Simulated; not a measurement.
# Bi2Te3 (quintuple layer): band gap by G0W0 on PBE, part 2 of 2

Wanted: the gap of Bi2Te3 (quintuple layer) with a many-body correction, and the time that it takes.

PBE, then G0W0 on it, plane waves, PAW. Known limits of the many-body steps: finite bands, screening cutoff and k mesh; no spin-orbit coupling in G0W0; screening cutoff under 40 eV in some runs.

So far. Step 2 (The PBE band structure): Over mesh and path the gap is 0.952 eV, from k = (0.100, 0.100, 0.000) to k = Γ. The least direct gap found is 1.233 eV, at k = Γ. On the 6×6×1 mesh alone the same run gives 0.992 eV, so that mesh misses an edge of PBE: 0.992 − 0.952 = +0.040 eV. The program's warnings for this run: xc potential rough in thin density. Step 3 (G0W0 on the 6×6×1 mesh): Over all 7 irreducible mesh points the G0W0 gap is 1.414 eV, from k = (0.000, 0.167, 0.000) to k = Γ.

### 4. Spin-orbit coupling

This run has two-component orbitals with spin-orbit coupling.

This step: DFT, PBE with spin-orbit coupling, plane waves, PAW; PAW set soft_1.

Input file input.yaml:

```yaml
crystal:
  lattice:
    - [4.4255494105, 0.0, 0.0]
    - [-2.2127747053, 3.8326382152, 0.0]
    - [0.0, 0.0, 38.3]
  atoms:
    - { symbol: Te, position: [0.0, 0.0, 0.5] }
    - { symbol: Bi, position: [0.3333333333, 0.6666666667, 0.5538264211] }
    - { symbol: Bi, position: [0.6666666667, 0.3333333333, 0.4461735789] }
    - { symbol: Te, position: [0.6666666667, 0.3333333333, 0.5988334388] }
    - { symbol: Te, position: [0.3333333333, 0.6666666667, 0.4011665612] }
  periodic: [true, true, false]
kpoints:
  mp_grid: { grid: [6, 6, 1] }
  band_path:
    path:
      - [0, 0, 0]
      - [0.5, 0, 0]
      - [0.3333333333333, 0.3333333333333, 0]
      - [0, 0, 0]
    npoints: 10
hamiltonian:
  xc: pbe
  pseudopotentials: { kind: paw_fr, paw: { folder: soft_1 } }
scf:
  occupations: { method: fermi_dirac, width: 0.02 }
  n_extra_bands: 10
magnetization:
  noncollinear: true
  spin_orbit: true
output:
  eigenvalues: true
```

Started as:

```bash
$ dft run input.yaml --threads 4 --pin off --max-ram 17510MiB --backend cpu --events-out ev --progress --plain --runs-dir out
```

Numbers of over 12 decimals in the logs are rounded to 6 here.

Log:

```text
[...]
non-collinear run that drives no moment, with spin-orbit: no starting moment large enough to seed its density (crystal.atoms[].spin), no starting occupations that ask for one, no magnetisation constraint and no magnetic field, so the semilocal B_xc is pinned to zero
Crystal: 5 atoms, lattice volume = 649.627 Å³
Basis set: ecut = 420 eV, 12783 PW (Γ)
Bands: 88, of which v1, the nominal top of the filled ones, is band 78 counted from 1 (77 counted from 0)
Symmetry: 12 space group operations + 12 with time reversal
[...]
k-points: 7 of 36
Projection manifold: j_resolved (fully-relativistic pseudo-atomic orbitals)
[...]
SCF iter   1: F=—  HF=-45831.720811 eV  |F-HF|=—  |Δ(HF+E_count)|=         —  Δρ=8.89e-3  dr2=1.13e0  dr2_m=0.00e0 (ungated)  ethr=1.49e-3  |M|=0.00e0 ∫|m|=0.00e0 μB  |m|>n=0.0e0 m-floor=0.0e0 τ_xc=0.0e0  β_m=0.30  ⟨swp⟩=1.3  Hψ=2045  notcnv=0
[...]
spin=Noncollinear: Resta preconditioning applied to the charge; magnetization (m_x, m_y, m_z) channels mix plain (no charge-response kernel on spin).
SCF iter   2: F=—  HF=-45831.523781 eV  |F-HF|=—  |Δ(HF+E_count)|=   1.97e-1  Δρ=5.22e-3  dr2=3.10e-1  dr2_m=0.00e0 (ungated)  ethr=1.45e-3  |M|=0.00e0 ∫|m|=0.00e0 μB  |m|>n=0.0e0 m-floor=0.0e0 τ_xc=0.0e0  β_m=0.41  ⟨swp⟩=3.0  Hψ=447  notcnv=0
[...]
SCF iter   9: F=-45831.487687 eV  HF=-45831.487687 eV  |F-HF|=8.37e-9  |Δ(HF+E_count)|=   2.87e-9  Δρ=1.38e-6  dr2=1.40e-8  dr2_m=0.00e0 (ungated)  ethr=1.28e-10  |M|=0.00e0 ∫|m|=0.00e0 μB  |m|>n=0.0e0 m-floor=0.0e0 τ_xc=0.0e0  ⟨swp⟩=13.0  Hψ=1499  notcnv=0
SCF 1 converged in 9 iterations: F = -45831.487687 eV  dr2 = 1.40e-8
[...]
SCF converged after 9 iterations
Magnetization: |M| = 0.0000 μB,  M = (+0.0000, +0.0000, +0.0000) μB
Absolute magnetization: 0.0000 μB (∫|m|)
  site 0: m = (+0.0000, +0.0000, +0.0000) μB, |m| = 0.0000 μB  (R = 1.35 Å)
  site 1: m = (+0.0000, +0.0000, +0.0000) μB, |m| = 0.0000 μB  (R = 1.27 Å)
  site 2: m = (+0.0000, +0.0000, +0.0000) μB, |m| = 0.0000 μB  (R = 1.27 Å)
  site 3: m = (+0.0000, +0.0000, +0.0000) μB, |m| = 0.0000 μB  (R = 1.27 Å)
  site 4: m = (+0.0000, +0.0000, +0.0000) μB, |m| = 0.0000 μB  (R = 1.27 Å)
Free energy (F): -45831.487687 eV
[...]
Internal energy: -45831.487461 eV  (E = F + TS)
E sigma→0 (E₀):  -45831.487574 eV
Entropy (-TS):   -0.000226 eV (-0.045 meV/atom)
Fermi energy:    -5.165713 eV
[...]
--- Band table (eV; the first three rows and the last of 7) ---
  k-point 0: bands = [... 74 lower, -5.5906, -5.5906, -5.3861, -5.3861, -5.0846, -5.0846, -4.1287, -4.1287, ... 6 higher]
  k-point 1: bands = [... 74 lower, -5.5642, -5.5642, -5.2830, -5.2830, -4.4437, -4.4437, -3.8172, -3.8172, ... 6 higher]
  k-point 2: bands = [... 74 lower, -5.8255, -5.8255, -5.5549, -5.5549, -4.1908, -4.1908, -3.1120, -3.1120, ... 6 higher]
  k-point 6: bands = [... 74 lower, -5.7696, -5.7696, -5.7462, -5.7462, -3.6640, -3.6640, -3.2389, -3.2389, ... 6 higher]
```

Wall time 2.2 min (4 threads of Arm Neoverse V1, shared host); peak memory 3.5 GiB; 8.9 min of CPU time.

This step gave:

```
filled bands                    : 78
gap                             : 0.1977 eV
valence top at                  : k = (0.200, 0.000, 0.000)
conduction bottom at            : Γ
least direct gap                : 0.3015 eV
cell height                     : 38.3 Å
thickness between outer atoms   : 7.571 Å
ionisation potential (top face) : 5.282 eV
electron affinity (top face)    : 5.085 eV
```

Over mesh and path the gap is 0.198 eV, from k = (0.200, 0.000, 0.000) to k = Γ. The least direct gap found is 0.301 eV, at k = Γ. PBE+SOC against PBE: 0.198 − 0.952 = −0.754 eV. Mesh, set of files and cutoff are the same, but the valence top lies at another k point, so this need not be the shift of one pair of states. The order of the bands was not checked, so with a gap cut this far they may have crossed.

### 5. The runs together

Each gap is the least one over the points named; times are wall times on shared hosts, not benchmarks. A G0W0 time includes the run's own self-consistent start. Rows marked * are further runs, not shown as steps, whose inputs differ from the G0W0 step on the same start in the columns given; solver thresholds can differ too.

```csv
level,mesh,"files, cutoff","bands summed, screening",points,gap (eV),valence top,conduction bottom,least direct gap (eV),time
PBE,6×6×1,"soft_1 PAW, 420 eV",-,mesh and path,0.952,"(0.100, 0.100, 0.000)",Γ,1.233,11 s
PBE+SOC,6×6×1,"soft_1 PAW, 420 eV",-,mesh and path,0.198,"(0.200, 0.000, 0.000)",Γ,0.301,2.2 min
G0W0@PBE*,6×6×1,"soft_1 PAW, 420 eV","166, 19.5 eV",all 7 irreducible mesh points,1.301,"(0.000, 0.167, 0.000)",Γ,1.609,72 s
G0W0@PBE*,6×6×1,"soft_1 PAW, 420 eV","398, 39 eV",all 7 irreducible mesh points,1.345,"(0.000, 0.167, 0.000)",Γ,1.644,4 min
G0W0@PBE,6×6×1,"soft_1 PAW, 420 eV","812, 65 eV",all 7 irreducible mesh points,1.414,"(0.000, 0.167, 0.000)",Γ,1.709,16 min
G0W0@PBE*,3×3×1,"soft_1 PAW, 420 eV","398, 39 eV",all 3 irreducible mesh points,1.419,Γ,Γ,1.419,49 s
```

### 6. Outcome

| Item | Value |
| --- | --- |
| PBE gap over mesh and path | 0.952 eV, from k = (0.100, 0.100, 0.000) to k = Γ |
| G0W0@PBE gap over all 7 irreducible mesh points | 1.414 eV, from k = (0.000, 0.167, 0.000) to k = Γ |
| PBE+SOC gap over mesh and path | 0.198 eV |
| GW settings | 6×6×1 mesh, 773 empty bands, screening to 65 eV, PAW set soft_1 files |
| known limits | finite bands, screening cutoff and k mesh; no spin-orbit coupling in G0W0; screening cutoff under 40 eV in some runs |

**Reading.** Over all 7 irreducible mesh points the G0W0 gap is 1.414 eV, from k = (0.000, 0.167, 0.000) to k = Γ. The PBE gap of this run on the mesh is 0.992 eV. The two states that bound the G0W0 gap lie that far apart at the start, so the correction of the gap is 1.414 − 0.992 = +0.422 eV. The valence state moves by −5.691 − (−5.478) = −0.213 eV and the conduction state by −4.277 − (−4.486) = +0.209 eV, on the run's own scale; with 166 bands the edge states move by +0.329 and +0.637 eV, so the split between the edges depends on the bands and cutoff. Over mesh and path, PBE puts the valence top at k = (0.100, 0.100, 0.000), where no G0W0 correction was computed. The G0W0 gap over the whole zone is therefore not known from this run; at its settings it can only be equal to or under the 1.414 eV found, and no correction is carried over from another point. For the start itself the gap is 0.952 eV over mesh and path and 0.992 eV on the mesh of the G0W0 run. From 166 bands and 19.5 eV to 812 bands and 65 eV the gap moves by 1.414 − 1.301 = +0.113 eV (rung by rung 1.301, 1.345, 1.414 eV); bands and screening cutoff rise together, so their parts are not told apart. A line in one over the bands through the two highest rungs gives 1.414 + (1.414 − 1.345) × 398 / (812 − 398) = 1.480 eV, and through the pair below 1.345 + (1.345 − 1.301) × 166 / (398 − 166) = 1.376 eV. The two differ by 0.104 eV, not under the 0.030 eV asked, so the law does not hold well over these rungs and the limit is not known. With the 3×3×1 mesh in place of the 6×6×1 mesh and all else as in the G0W0@PBE row with 398 bands, the gap differs by 1.419 − 1.345 = +0.074 eV, and that of the start by 1.240 − 0.992 = +0.248 eV; an edge lies at another k point, so this need not be the shift of one pair of states. PBE+SOC against PBE: 0.198 − 0.952 = −0.754 eV. Mesh, set of files and cutoff are the same, but the valence top lies at another k point, so this need not be the shift of one pair of states. The order of the bands was not checked, so with a gap cut this far they may have crossed. What spin-orbit coupling does to the G0W0 levels was not computed, so no sum with the G0W0 gap is formed. The G0W0 runs are scalar-relativistic. G0W0 is shown with one set of atomic data (soft_1 PAW), so the error from the files is not known here. A screening cutoff under 40 eV is crude: G0W0@PBE with 166 bands at 19.5 eV and G0W0@PBE with 398 bands at 39 eV.

[Paths, hosts, dates, memory and timing lines, banners, echoed tables and standing remarks are left out of the program output.]

[Logs are printed without paths, hosts, clocks, repeated set-up lines and the standing remarks that a program may print on its own settings, such as how far it seeks lower states.]

[Runs of the session that timed out or met a known fault of the program may be left out.]

[Cells called generated may have been cut or substituted from an entry of the Crystallography Open Database or the Materials Project.]

[Hosts, paths, dates, database ids (printed as entryN), source tags and the programs' standing remarks are cut or masked in the printed files.]
